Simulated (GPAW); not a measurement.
## STM contrast on 2H-MoOSe monolayer

What would a tunnelling microscope show on 2H-MoOSe monolayer?

Main program and level: GPAW 26.7.0; GPAW, PAW setups; layer in a repeated cell with vacuum, relaxation of atoms and in-plane cell, in the first sound run; inputs show where later runs differ.

## (1) The starting structure

The cell holds 3 atoms: 1 Se, 1 Mo and 1 O. Cell: a = 3.074 Å, b = 3.074 Å, c = 20.966 Å, α = 90.0°, β = 90.0°, γ = 120.0°. Vacuum lies along c.

## (2) Relaxation

Forces are removed first; all later runs use this geometry.

Input file run.py:

```python
import json
import numpy as np
from ase import Atoms
from ase.filters import FrechetCellFilter
from ase.optimize import BFGS
from gpaw import GPAW, PW

slab = Atoms(
    ['Se', 'Mo', 'O'],
    positions=[
        [-0.00000, 1.77469, 9.00000],
        [0.00000, 0.00000, 10.90833],
        [-0.00000, 1.77469, 11.96608]],
    cell=[[3.07385, 0.0, 0.0], [-1.53693, 2.66203, 0.0], [0.0, 0.0, 20.9661]],
    pbc=[True, True, True])

slab.calc = GPAW(mode=PW(600), xc='PBE', kpts={'size': (12, 12, 1), 'gamma': True},
                 occupations={'name': 'fermi-dirac', 'width': 0.05}, nbands='160%',
                 convergence={'density': 1e-05}, maxiter=200,
                 symmetry={'tolerance': 1e-3}, txt='slab.txt')
result = {}
# The in-plane cell is free; stress needs a cell that repeats along all three vectors
path = []
opt = BFGS(FrechetCellFilter(slab, mask=[1, 1, 0, 0, 0, 1]), maxstep=0.2)
opt.attach(lambda: path.append((slab.get_potential_energy(), slab.positions.tolist(), slab.get_forces().tolist())))
result['relaxed'] = bool(opt.run(fmax=0.02, steps=45))
result['path'] = path
result['cell'] = slab.cell.tolist()
print('in-plane lattice', slab.cell.cellpar().round(4)[[0, 1, 5]])
energy = slab.get_potential_energy()
fermi = slab.calc.get_fermi_level()
v = slab.calc.get_electrostatic_potential().mean((0, 1)) - fermi
n = slab.calc.get_pseudo_density().mean((0, 1))
L = slab.cell[2, 2]
z = np.arange(len(v)) * L / len(v)
low, high = slab.positions[:, 2].min(), slab.positions[:, 2].max()
below, above = np.interp([low - 6.8, high + 6.8], z, v)
slopes = [np.interp(x, z, np.gradient(v, z)) for x in (low - 6.8, high + 6.8)]
eps = np.array([[slab.calc.get_eigenvalues(k, s) for k in range(len(slab.calc.get_ibz_k_points()))]
                for s in range(slab.calc.get_number_of_spins())]) - fermi
top, bottom = eps[eps < 0].max(), eps[eps > 0].min()
dipole = slab.get_dipole_moment()[2]
print(f'energy {energy:.4f} eV, Fermi level {fermi:.4f} eV, dipole {dipole:.5f} e A')
print(f'potential 6.8 A off the faces, from the Fermi level: lower {below:.4f} eV, upper {above:.4f} eV')
print(f'slope of the potential there: lower {slopes[0]:.5f}, upper {slopes[1]:.5f} eV/A')
print(f'nearest levels on the mesh: {top:.4f} and {bottom:.4f} eV')
print('magnetic moment', round(slab.get_magnetic_moment(), 3))
result.update(energy=energy, fermi=fermi, dipole=dipole, below=below, above=above, slopes=slopes, edges=[top, bottom],
              z=z.tolist(), v=v.tolist(), n=n.tolist(), positions=slab.positions.tolist(),
              forces=slab.get_forces(apply_constraint=False).tolist(), moments=slab.get_magnetic_moments().tolist())
json.dump(result, open('result.json', 'w'))
```

Run with:

```
$ OMP_NUM_THREADS=1 OPENBLAS_NUM_THREADS=1 python run.py
```

The log of the run:

```text
Step          Energy          fmax
BFGS:    0      -23.108323        2.282583
BFGS:    1      -23.206152        1.179174
BFGS:    2      -23.245038        0.499525
BFGS:    3      -23.249171        0.228414
BFGS:    4      -23.249838        0.080605
BFGS:    5      -23.249379        0.014815
in-plane lattice [  3.0489   3.0489 120.0001]
energy -23.2494 eV, Fermi level -1.0381 eV, dipole -0.13490 e A
potential 6.8 A off the faces, from the Fermi level: lower 4.5430 eV, upper 5.1894 eV
slope of the potential there: lower -0.14479, upper -0.14445 eV/A
nearest levels on the mesh: -0.4225 and 0.4506 eV
magnetic moment 0.0
```

The job ended after 2.9 min (1 thread of Intel Xeon Platinum 8488C (Sapphire Rapids), shared host; peak memory 0.32 GiB).

This run has no spin polarisation, although Mo can carry a moment.

This step gave:

```
dipole along the normal                    : -0.1349 e·Å
levels nearest the Fermi level on the mesh : -0.4225, 0.4506 eV from the Fermi level
```

The electrostatic potential energy of an electron (without an applied field's), less the Fermi level, planar mean oscillates, so the rows of the table below give means over windows of 1 Å about each position, cut where the curve ends. Its maxima inside the range that stand out by 2 % of the span (Å: eV): 9.9: -6.05, 11.6: -9.74, 13.7: 5.87. Its minima: 9.1: -26.0, 10.8: -25.7, 11.9: -11.7.

Table of electrostatic potential energy of an electron (without an applied field's), less the Fermi level, planar mean by z; means over each step:

```
z (Å)  electrostatic potential energy of an electron (without an applied field's), less the Fermi level, planar mean (eV)
    0                                                                                                                4.83
    1                                                                                                                4.73
    2                                                                                                                4.58
    3                                                                                                                4.44
    4                                                                                                                4.29
    5                                                                                                                4.15
    6                                                                                                                3.99
    7                                                                                                                3.69
    8                                                                                                               0.129
    9                                                                                                               -18.9
   10                                                                                                               -9.66
   11                                                                                                               -20.2
   12                                                                                                               -7.23
   13                                                                                                                5.04
   14                                                                                                                5.85
   15                                                                                                                5.73
   16                                                                                                                5.59
   17                                                                                                                5.44
   18                                                                                                                5.30
   19                                                                                                                5.16
   20                                                                                                                5.01
```

The pseudo valence density, planar mean oscillates, so the rows of the table below give means over windows of 1 Å about each position, cut where the curve ends. Its maxima inside the range that stand out by 2 % of the span (Å: e/Å³): 8.7: 0.436, 9.6: 0.515, 10.8: 1.75, 11.9: 0.941. Its minima: 9.1: 0.241, 10.0: 0.448, 11.5: 0.759.

Pseudo valence density, planar mean against z; means over each step:

z (Å), pseudo valence density, planar mean (e/Å³) and a bar:
```
        5       0.00 
        6       0.00 
        7       0.01 
        8       0.16 ####
        9       0.38 #########
       10       0.57 #############
       11       1.28 ##############################
       12       0.75 #################
       13       0.08 ##
       14       0.00 
       15       0.00
```

The relaxation lowered the energy of the cell by 0.141 eV (energies extrapolated to zero smearing; the optimiser's log prints free energies). The largest force left on a free atom is 0.015 eV/Å.

(Part 1 of 2 ends here.)

[Logs are printed without paths, hosts, clocks, repeated set-up lines and the standing remarks that a program may print on its own settings, such as how far it seeks lower states.]

[Hosts, paths, dates, database ids (printed as entryN), source tags and the programs' standing remarks are cut or masked in the printed files.]
